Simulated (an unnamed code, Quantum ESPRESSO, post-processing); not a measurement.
# Basis and cost in pwcond: vacuum gap of 4.5 Å between two Li(100) faces, part 4 of 4

How small a basis still gives the transmission? The junction: vacuum gap of 4.5 Å between two Li(100) faces.

Quantum ESPRESSO 7.5; plane-wave DFT, PBE, GBRV ultrasoft pseudopotentials; cross-check by the unnamed code with PAW datasets.

So far. Step 2 (Self-consistent run): The run needed 34 iterations to bring the estimated error under 1e-07 Ry; the largest force on any atom, held or free, is 0.22 eV/Å. Step 5 (The open system: ewind 4 Ry, epsproj 1e-05, nz1 7): T at the Fermi level is 0.3446 against 0.3442 in the largest basis.

**6. The open system: ewind 4 Ry, epsproj 1e-05, nz1 3**

Level of this step: transmission by pwcond, lead and junction from one cell; plane-wave DFT, PBE, GBRV ultrasoft pseudopotentials (Quantum ESPRESSO).

Contents of w4_p1e-05_n3.in:

```
&inputcond
  outdir = './out'
  prefixt = 'scf'
  tran_file = 'w4_p1e-05_n3.dat'
  bdl = 2.0000000000
  bds = 8.8081395349
  ikind = 1
  ewind = 4.0
  epsproj = 1e-05
  nz1 = 3
  energy0 = 0.4
  denergy = -0.4
/
10
  0.00000000 0.00000000 0.02777778
  0.00000000 0.16666667 0.11111111
  0.00000000 0.33333333 0.11111111
  0.00000000 0.50000000 0.05555556
  0.16666667 0.16666667 0.11111111
  0.16666667 0.33333333 0.22222222
  0.16666667 0.50000000 0.11111111
  0.33333333 0.33333333 0.11111111
  0.33333333 0.50000000 0.11111111
  0.50000000 0.50000000 0.02777778
3
```

The run is started by

```console
$ OMP_NUM_THREADS=1 mpirun -n 4 pwcond.x -in w4_p1e-05_n3.in > w4_p1e-05_n3.out
```

Output:

```text
[banner, memory and clock lines left out]
Program PWCOND v.7.5 starts
[citation notice left out]

[...]
./out/scf.save/

     IMPORTANT: XC functional enforced from input :
     Exchange-correlation= PBE
                           (   1   4   3   4   0   0   0)
     Any further DFT definition will be discarded
     Please, verify this is what you really want

     Reading collected, re-writing distributed wavefunctions

===== INPUT FILE containing all the regions =====

     GEOMETRY:

     lattice parameter (alat)  =       6.5007  a.u.
[...]
Nchannels of the left tip =            0
 Right moving states:
   k1(2pi/a)   k2(2pi/a)   E-Ef (eV)
 Left moving states:
   k1(2pi/a)   k2(2pi/a)   E-Ef (eV)

 to transmit
          E-Ef(ev), T =    0.0000000   0.0000000
---  E-Ef =   -0.4000000  k =    0.5000000   0.5000000
---  ie =          3  ik =         10
 Nchannels of the left tip =            0
 Right moving states:
   k1(2pi/a)   k2(2pi/a)   E-Ef (eV)
 Left moving states:
   k1(2pi/a)   k2(2pi/a)   E-Ef (eV)

 to transmit
          E-Ef(ev), T =   -0.4000000   0.0000000
   T_tot     0.40000      0.90529E+00
   T_tot     0.00000      0.68968E+00
   T_tot    -0.40000      0.51989E+00

[...]
```

This step gave:

- transmission at the Fermi level, one spin: 0.3448
- conductance: 0.3448 G₀

Per spin; mean over the k mesh across the current. Table of open channels, zone mean by energy, zero at the Fermi level:

```
energy (eV)  open channels, zone mean
     -0.400                      1.03
      0.000                      1.25
      0.400                      1.19
```

Per spin; mean over the k mesh across the current. The transmission, zone mean by energy, zero at the Fermi level:

```
energy (eV)  transmission, zone mean
     -0.400                    0.260
      0.000                    0.345
      0.400                    0.453
```

At 0.000 eV; k in fractions of b1, b2. Transmission by k point:

```
    k1      k2   weight        t  channels
     0       0  0.02778    0.967         1
     0  0.1667   0.1111   0.8991         1
     0  0.3333   0.1111   0.4863         1
     0     0.5  0.05556  0.06071         2
0.1667  0.1667   0.1111   0.7773         1
0.1667  0.3333   0.2222   0.2726         1
0.1667     0.5   0.1111  0.04354         2
0.3333  0.3333   0.1111  0.06733         1
0.3333     0.5   0.1111   0.0127         2
   0.5     0.5  0.02778        0         0
```

T at the Fermi level is 0.3448 against 0.3442 in the largest basis.

**7. Transmission with pwcond.x: ewind 4 Ry, epsproj 1e-05, nz1 1**

w4_p1e-05_n1.in is the input of step 6 with these lines changed:

```diff
@@ -3,3 +3,3 @@
   prefixt = 'scf'
-  tran_file = 'w4_p1e-05_n3.dat'
+  tran_file = 'w4_p1e-05_n1.dat'
   bdl = 2.0000000000
@@ -9,3 +9,3 @@
   epsproj = 1e-05
-  nz1 = 3
+  nz1 = 1
   energy0 = 0.4
```

The run is started by

```console
$ OMP_NUM_THREADS=1 mpirun -n 4 pwcond.x -in w4_p1e-05_n1.in > w4_p1e-05_n1.out
```

Output:

```text
[banner, memory and clock lines left out]
Program PWCOND v.7.5 starts
[citation notice left out]

[...]
./out/scf.save/

     IMPORTANT: XC functional enforced from input :
     Exchange-correlation= PBE
                           (   1   4   3   4   0   0   0)
     Any further DFT definition will be discarded
     Please, verify this is what you really want

     Reading collected, re-writing distributed wavefunctions

===== INPUT FILE containing all the regions =====

     GEOMETRY:

     lattice parameter (alat)  =       6.5007  a.u.
[...]
Nchannels of the left tip =            0
 Right moving states:
   k1(2pi/a)   k2(2pi/a)   E-Ef (eV)
 Left moving states:
   k1(2pi/a)   k2(2pi/a)   E-Ef (eV)

 to transmit
          E-Ef(ev), T =    0.0000000   0.0000000
---  E-Ef =   -0.4000000  k =    0.5000000   0.5000000
---  ie =          3  ik =         10
 Nchannels of the left tip =            0
 Right moving states:
   k1(2pi/a)   k2(2pi/a)   E-Ef (eV)
 Left moving states:
   k1(2pi/a)   k2(2pi/a)   E-Ef (eV)

 to transmit
          E-Ef(ev), T =   -0.4000000   0.0000000
   T_tot     0.40000      0.90635E+00
   T_tot     0.00000      0.69432E+00
   T_tot    -0.40000      0.52011E+00

[...]
```

Read from the output:

| Item | Value |
| --- | --- |
| transmission at the Fermi level, one spin | 0.3472 |
| conductance | 0.3472 G₀ |

Per spin; mean over the k mesh across the current. Table of open channels, zone mean by energy, zero at the Fermi level:

| energy (eV) | open channels, zone mean |
| --- | --- |
| -0.400 | 1.03 |
| 0.000 | 1.25 |
| 0.400 | 1.19 |

Per spin; mean over the k mesh across the current. Transmission, zone mean against energy, zero at the Fermi level:

| energy (eV) | transmission, zone mean |
| --- | --- |
| -0.400 | 0.260 |
| 0.000 | 0.347 |
| 0.400 | 0.453 |

At 0.000 eV; k in fractions of b1, b2. Transmission by k point:

```
    k1      k2   weight        t  channels
     0       0  0.02778   0.9688         1
     0  0.1667   0.1111   0.9021         1
     0  0.3333   0.1111    0.486         1
     0     0.5  0.05556  0.06006         2
0.1667  0.1667   0.1111   0.7795         1
0.1667  0.3333   0.2222   0.2808         1
0.1667     0.5   0.1111  0.04332         2
0.3333  0.3333   0.1111  0.06701         1
0.3333     0.5   0.1111  0.01257         2
   0.5     0.5  0.02778        0         0
```

T at the Fermi level is 0.3472 against 0.3442 in the largest basis.

**8. The open system: ewind 4 Ry, epsproj 0.001, nz1 7**

w4_p0.001_n7.in is the input of step 7 with these lines changed:

```diff
@@ -3,3 +3,3 @@
   prefixt = 'scf'
-  tran_file = 'w4_p1e-05_n1.dat'
+  tran_file = 'w4_p0.001_n7.dat'
   bdl = 2.0000000000
@@ -8,4 +8,4 @@
   ewind = 4.0
-  epsproj = 1e-05
-  nz1 = 1
+  epsproj = 0.001
+  nz1 = 7
   energy0 = 0.4
```

The run is started by

```console
$ OMP_NUM_THREADS=1 mpirun -n 4 pwcond.x -in w4_p0.001_n7.in > w4_p0.001_n7.out
```

Output:

```text
[banner, memory and clock lines left out]
Program PWCOND v.7.5 starts
[citation notice left out]

[...]
./out/scf.save/

     IMPORTANT: XC functional enforced from input :
     Exchange-correlation= PBE
                           (   1   4   3   4   0   0   0)
     Any further DFT definition will be discarded
     Please, verify this is what you really want

     Reading collected, re-writing distributed wavefunctions

===== INPUT FILE containing all the regions =====

     GEOMETRY:

     lattice parameter (alat)  =       6.5007  a.u.
[...]
Nchannels of the left tip =            0
 Right moving states:
   k1(2pi/a)   k2(2pi/a)   E-Ef (eV)
 Left moving states:
   k1(2pi/a)   k2(2pi/a)   E-Ef (eV)

 to transmit
          E-Ef(ev), T =    0.0000000   0.0000000
---  E-Ef =   -0.4000000  k =    0.5000000   0.5000000
---  ie =          3  ik =         10
 Nchannels of the left tip =            0
 Right moving states:
   k1(2pi/a)   k2(2pi/a)   E-Ef (eV)
 Left moving states:
   k1(2pi/a)   k2(2pi/a)   E-Ef (eV)

 to transmit
          E-Ef(ev), T =   -0.4000000   0.0000000
   T_tot     0.40000      0.90444E+00
   T_tot     0.00000      0.69500E+00
   T_tot    -0.40000      0.51927E+00

[...]
```

Read from the output:

```
transmission at the Fermi level, one spin : 0.3475
conductance                               : 0.3475 G₀
```

Per spin; mean over the k mesh across the current. The open channels, zone mean by energy, zero at the Fermi level:

```
energy (eV)  open channels, zone mean
     -0.400                      1.03
      0.000                      1.25
      0.400                      1.19
```

Per spin; mean over the k mesh across the current. Table of transmission, zone mean by energy, zero at the Fermi level:

```
energy (eV)  transmission, zone mean
     -0.400                    0.260
      0.000                    0.347
      0.400                    0.452
```

T at the Fermi level is 0.3475 against 0.3442 in the largest basis.

**9. Transmission with pwcond.x: ewind 2 Ry, epsproj 1e-05, nz1 7**

w2_p1e-05_n7.in is the input of step 8 with these lines changed:

```diff
@@ -3,3 +3,3 @@
   prefixt = 'scf'
-  tran_file = 'w4_p0.001_n7.dat'
+  tran_file = 'w2_p1e-05_n7.dat'
   bdl = 2.0000000000
@@ -7,4 +7,4 @@
   ikind = 1
-  ewind = 4.0
-  epsproj = 0.001
+  ewind = 2.0
+  epsproj = 1e-05
   nz1 = 7
```

The run is started by

```console
$ OMP_NUM_THREADS=1 mpirun -n 4 pwcond.x -in w2_p1e-05_n7.in > w2_p1e-05_n7.out
```

Output:

```text
[banner, memory and clock lines left out]
Program PWCOND v.7.5 starts
[citation notice left out]

[...]
./out/scf.save/

     IMPORTANT: XC functional enforced from input :
     Exchange-correlation= PBE
                           (   1   4   3   4   0   0   0)
     Any further DFT definition will be discarded
     Please, verify this is what you really want

     Reading collected, re-writing distributed wavefunctions

===== INPUT FILE containing all the regions =====

     GEOMETRY:

     lattice parameter (alat)  =       6.5007  a.u.
[...]
Nchannels of the left tip =            0
 Right moving states:
   k1(2pi/a)   k2(2pi/a)   E-Ef (eV)
 Left moving states:
   k1(2pi/a)   k2(2pi/a)   E-Ef (eV)

 to transmit
          E-Ef(ev), T =    0.0000000   0.0000000
---  E-Ef =   -0.4000000  k =    0.5000000   0.5000000
---  ie =          3  ik =         10
 Nchannels of the left tip =            0
 Right moving states:
   k1(2pi/a)   k2(2pi/a)   E-Ef (eV)
 Left moving states:
   k1(2pi/a)   k2(2pi/a)   E-Ef (eV)

 to transmit
          E-Ef(ev), T =   -0.4000000   0.0000000
   T_tot     0.40000      0.90537E+00
   T_tot     0.00000      0.69098E+00
   T_tot    -0.40000      0.51994E+00

[...]
```

This step gave:

* transmission at the Fermi level, one spin: 0.3455
* conductance: 0.3455 G₀

Per spin; mean over the k mesh across the current. Table of open channels, zone mean by energy, zero at the Fermi level:

| energy (eV) | open channels, zone mean |
| --- | --- |
| -0.400 | 1.03 |
| 0.000 | 1.25 |
| 0.400 | 1.19 |

Per spin; mean over the k mesh across the current. Transmission, zone mean against energy, zero at the Fermi level:

```csv
energy (eV),"transmission, zone mean"
-0.400,0.260
0.000,0.345
0.400,0.453
```

At 0.000 eV; k in fractions of b1, b2. Transmission by k point:

```csv
k1,k2,weight,t,channels
0,0,0.02778,0.967,1
0,0.1667,0.1111,0.8993,1
0,0.3333,0.1111,0.4863,1
0,0.5,0.05556,0.06075,2
0.1667,0.1667,0.1111,0.7773,1
0.1667,0.3333,0.2222,0.2753,1
0.1667,0.5,0.1111,0.04353,2
0.3333,0.3333,0.1111,0.06734,1
0.3333,0.5,0.1111,0.01269,2
0.5,0.5,0.02778,0,0
```

T at the Fermi level is 0.3455 against 0.3442 in the largest basis.

**10. Transmission with pwcond.x: ewind 1 Ry, epsproj 0.001, nz1 5**

w1_p0.001_n5.in is the input of step 9 with these lines changed:

```diff
@@ -3,3 +3,3 @@
   prefixt = 'scf'
-  tran_file = 'w2_p1e-05_n7.dat'
+  tran_file = 'w1_p0.001_n5.dat'
   bdl = 2.0000000000
@@ -7,5 +7,5 @@
   ikind = 1
-  ewind = 2.0
-  epsproj = 1e-05
-  nz1 = 7
+  ewind = 1.0
+  epsproj = 0.001
+  nz1 = 5
   energy0 = 0.4
```

The run is started by

```console
$ OMP_NUM_THREADS=1 mpirun -n 4 pwcond.x -in w1_p0.001_n5.in > w1_p0.001_n5.out
```

Output:

```text
[banner, memory and clock lines left out]
Program PWCOND v.7.5 starts
[citation notice left out]

[...]
./out/scf.save/

     IMPORTANT: XC functional enforced from input :
     Exchange-correlation= PBE
                           (   1   4   3   4   0   0   0)
     Any further DFT definition will be discarded
     Please, verify this is what you really want

     Reading collected, re-writing distributed wavefunctions

===== INPUT FILE containing all the regions =====

     GEOMETRY:

     lattice parameter (alat)  =       6.5007  a.u.
[...]
Nchannels of the left tip =            0
 Right moving states:
   k1(2pi/a)   k2(2pi/a)   E-Ef (eV)
 Left moving states:
   k1(2pi/a)   k2(2pi/a)   E-Ef (eV)

 to transmit
          E-Ef(ev), T =    0.0000000   0.0000000
---  E-Ef =   -0.4000000  k =    0.5000000   0.5000000
---  ie =          3  ik =         10
 Nchannels of the left tip =            0
 Right moving states:
   k1(2pi/a)   k2(2pi/a)   E-Ef (eV)
 Left moving states:
   k1(2pi/a)   k2(2pi/a)   E-Ef (eV)

 to transmit
          E-Ef(ev), T =   -0.4000000   0.0000000
   T_tot     0.40000      0.90824E+00
   T_tot     0.00000      0.70082E+00
   T_tot    -0.40000      0.52123E+00

[...]
```

This step gave:

- transmission at the Fermi level, one spin: 0.3504
- conductance: 0.3504 G₀

Per spin; mean over the k mesh across the current. The open channels, zone mean by energy, zero at the Fermi level:

```
energy (eV)  open channels, zone mean
     -0.400                      1.03
      0.000                      1.25
      0.400                      1.19
```

Per spin; mean over the k mesh across the current. Transmission, zone mean against energy, zero at the Fermi level:

| energy (eV) | transmission, zone mean |
| --- | --- |
| -0.400 | 0.261 |
| 0.000 | 0.350 |
| 0.400 | 0.454 |

T at the Fermi level is 0.3504 against 0.3442 in the largest basis.

**11. Transmission with pwcond.x: ewind 1 Ry, epsproj 1e-05, nz1 7**

w1_p1e-05_n7.in is the input of step 10 with these lines changed:

```diff
@@ -3,3 +3,3 @@
   prefixt = 'scf'
-  tran_file = 'w1_p0.001_n5.dat'
+  tran_file = 'w1_p1e-05_n7.dat'
   bdl = 2.0000000000
@@ -8,4 +8,4 @@
   ewind = 1.0
-  epsproj = 0.001
-  nz1 = 5
+  epsproj = 1e-05
+  nz1 = 7
   energy0 = 0.4
```

The run is started by

```console
$ OMP_NUM_THREADS=1 mpirun -n 4 pwcond.x -in w1_p1e-05_n7.in > w1_p1e-05_n7.out
```

Output:

```text
[banner, memory and clock lines left out]
Program PWCOND v.7.5 starts
[citation notice left out]

[...]
./out/scf.save/

     IMPORTANT: XC functional enforced from input :
     Exchange-correlation= PBE
                           (   1   4   3   4   0   0   0)
     Any further DFT definition will be discarded
     Please, verify this is what you really want

     Reading collected, re-writing distributed wavefunctions

===== INPUT FILE containing all the regions =====

     GEOMETRY:

     lattice parameter (alat)  =       6.5007  a.u.
[...]
Nchannels of the left tip =            0
 Right moving states:
   k1(2pi/a)   k2(2pi/a)   E-Ef (eV)
 Left moving states:
   k1(2pi/a)   k2(2pi/a)   E-Ef (eV)

 to transmit
          E-Ef(ev), T =    0.0000000   0.0000000
---  E-Ef =   -0.4000000  k =    0.5000000   0.5000000
---  ie =          3  ik =         10
 Nchannels of the left tip =            0
 Right moving states:
   k1(2pi/a)   k2(2pi/a)   E-Ef (eV)
 Left moving states:
   k1(2pi/a)   k2(2pi/a)   E-Ef (eV)

 to transmit
          E-Ef(ev), T =   -0.4000000   0.0000000
   T_tot     0.40000      0.90524E+00
   T_tot     0.00000      0.69062E+00
   T_tot    -0.40000      0.51995E+00

[...]
```

This step gave:

```
transmission at the Fermi level, one spin : 0.3453
conductance                               : 0.3453 G₀
```

Per spin; mean over the k mesh across the current. The open channels, zone mean by energy, zero at the Fermi level:

```
energy (eV)  open channels, zone mean
     -0.400                      1.03
      0.000                      1.25
      0.400                      1.19
```

Per spin; mean over the k mesh across the current. The transmission, zone mean by energy, zero at the Fermi level:

| energy (eV) | transmission, zone mean |
| --- | --- |
| -0.400 | 0.260 |
| 0.000 | 0.345 |
| 0.400 | 0.453 |

At 0.000 eV; k in fractions of b1, b2. Transmission by k point:

```
    k1      k2   weight        t  channels
     0       0  0.02778    0.967         1
     0  0.1667   0.1111   0.8994         1
     0  0.3333   0.1111   0.4862         1
     0     0.5  0.05556  0.06063         2
0.1667  0.1667   0.1111   0.7775         1
0.1667  0.3333   0.2222   0.2746         1
0.1667     0.5   0.1111  0.04346         2
0.3333  0.3333   0.1111  0.06734         1
0.3333     0.5   0.1111  0.01262         2
   0.5     0.5  0.02778        0         0
```

T at the Fermi level is 0.3453 against 0.3442 in the largest basis.

**12. Transmission with pwcond.x: ewind 0.5 Ry, epsproj 0.01, nz1 3**

w0.5_p0.01_n3.in is the input of step 11 with these lines changed:

```diff
@@ -3,3 +3,3 @@
   prefixt = 'scf'
-  tran_file = 'w1_p1e-05_n7.dat'
+  tran_file = 'w0.5_p0.01_n3.dat'
   bdl = 2.0000000000
@@ -7,5 +7,5 @@
   ikind = 1
-  ewind = 1.0
-  epsproj = 1e-05
-  nz1 = 7
+  ewind = 0.5
+  epsproj = 0.01
+  nz1 = 3
   energy0 = 0.4
```

The run is started by

```console
$ OMP_NUM_THREADS=1 mpirun -n 4 pwcond.x -in w0.5_p0.01_n3.in > w0.5_p0.01_n3.out
```

Output:

```text
[banner, memory and clock lines left out]
Program PWCOND v.7.5 starts
[citation notice left out]

[...]
./out/scf.save/

     IMPORTANT: XC functional enforced from input :
     Exchange-correlation= PBE
                           (   1   4   3   4   0   0   0)
     Any further DFT definition will be discarded
     Please, verify this is what you really want

     Reading collected, re-writing distributed wavefunctions

===== INPUT FILE containing all the regions =====

     GEOMETRY:

     lattice parameter (alat)  =       6.5007  a.u.
[...]
Nchannels of the left tip =            0
 Right moving states:
   k1(2pi/a)   k2(2pi/a)   E-Ef (eV)
 Left moving states:
   k1(2pi/a)   k2(2pi/a)   E-Ef (eV)

 to transmit
          E-Ef(ev), T =    0.0000000   0.0000000
---  E-Ef =   -0.4000000  k =    0.5000000   0.5000000
---  ie =          3  ik =         10
 Nchannels of the left tip =            0
 Right moving states:
   k1(2pi/a)   k2(2pi/a)   E-Ef (eV)
 Left moving states:
   k1(2pi/a)   k2(2pi/a)   E-Ef (eV)

 to transmit
          E-Ef(ev), T =   -0.4000000   0.0000000
   T_tot     0.40000      0.91488E+00
   T_tot     0.00000      0.70855E+00
   T_tot    -0.40000      0.52076E+00

[...]
```

Read from the output:

- transmission at the Fermi level, one spin: 0.3543
- conductance: 0.3543 G₀

Per spin; mean over the k mesh across the current. Open channels, zone mean against energy, zero at the Fermi level:

| energy (eV) | open channels, zone mean |
| --- | --- |
| -0.400 | 1.03 |
| 0.000 | 1.25 |
| 0.400 | 1.08 |

Per spin; mean over the k mesh across the current. The transmission, zone mean by energy, zero at the Fermi level:

```csv
energy (eV),"transmission, zone mean"
-0.400,0.260
0.000,0.354
0.400,0.457
```

T at the Fermi level is 0.3543 against 0.3442 in the largest basis.

**13. All levels side by side**

All levels:

```csv
step,"T at the Fermi level, per spin",r.m.s. T(E) from the first,CPU time of the step (s),peak memory (GiB)
"ewind 6, epsproj 1e-07, nz1 11",0.3442,0,-,-
unnamed code,0.3442,0.001683,46.45,0.703
"ewind 4, epsproj 1e-05, nz1 7",0.3446,2.27e-4,-,-
"ewind 4, epsproj 1e-05, nz1 3",0.3448,3.95e-4,-,-
"ewind 4, epsproj 1e-05, nz1 1",0.3472,0.001764,-,-
"ewind 4, epsproj 0.001, nz1 7",0.3475,0.001951,-,-
"ewind 2, epsproj 1e-05, nz1 7",0.3455,7.69e-4,-,-
"ewind 1, epsproj 0.001, nz1 5",0.3504,0.003733,-,-
"ewind 1, epsproj 1e-05, nz1 7",0.3453,6.65e-4,-,-
"ewind 0.5, epsproj 0.01, nz1 3",0.3543,0.006476,-,-
```

Ewind / epsproj / nz1: the largest basis, the customary one, the two farthest from the largest, and the second code. Transmission, zone mean against energy, zero at the Fermi level:

```
energy (eV)  6 / 1e-07 / 11  unnamed  4 / 1e-05 / 7  1 / 0.001 / 5  0.5 / 0.01 / 3
     -0.400           0.260   0.258          0.260          0.261           0.260
      0.000           0.344   0.344          0.345          0.350           0.354
      0.400           0.453   0.450          0.453          0.454           0.457
```

**14. Results**

```json
{
  "transmission at the Fermi level, largest basis": "0.344",
  "cheapest basis, among runs without a fault, whose r.m.s. error is under 2 % of that T": "ewind 0.5, epsproj 0.01, nz1 3",
  "transmission at the Fermi level by the unnamed code": "0.344"
}
```

**Reading.** The largest basis gives T = 0.344 at the Fermi level; ewind 0.5, epsproj 0.01, nz1 3 keeps the r.m.s. error of the curve under 2 % of that value. The farthest setting is ewind 0.5, epsproj 0.01, nz1 3, 0.0065 away in r.m.s. transmission. The geometry is as built and the leads are short. Times come from a shared host.

[Logs are printed without paths, hosts, clocks, repeated set-up lines and the standing remarks that a program may print on its own settings, such as how far it seeks lower states.]

[Hosts, paths, dates, database ids (printed as entryN), source tags and the programs' standing remarks are cut or masked in the printed files.]

[Maps of the electrostatic potential energy from the unnamed code leave out the sawtooth potential of an applied field or a dipole correction, so their vacuum need not be flat; planar profiles and work functions include it.]
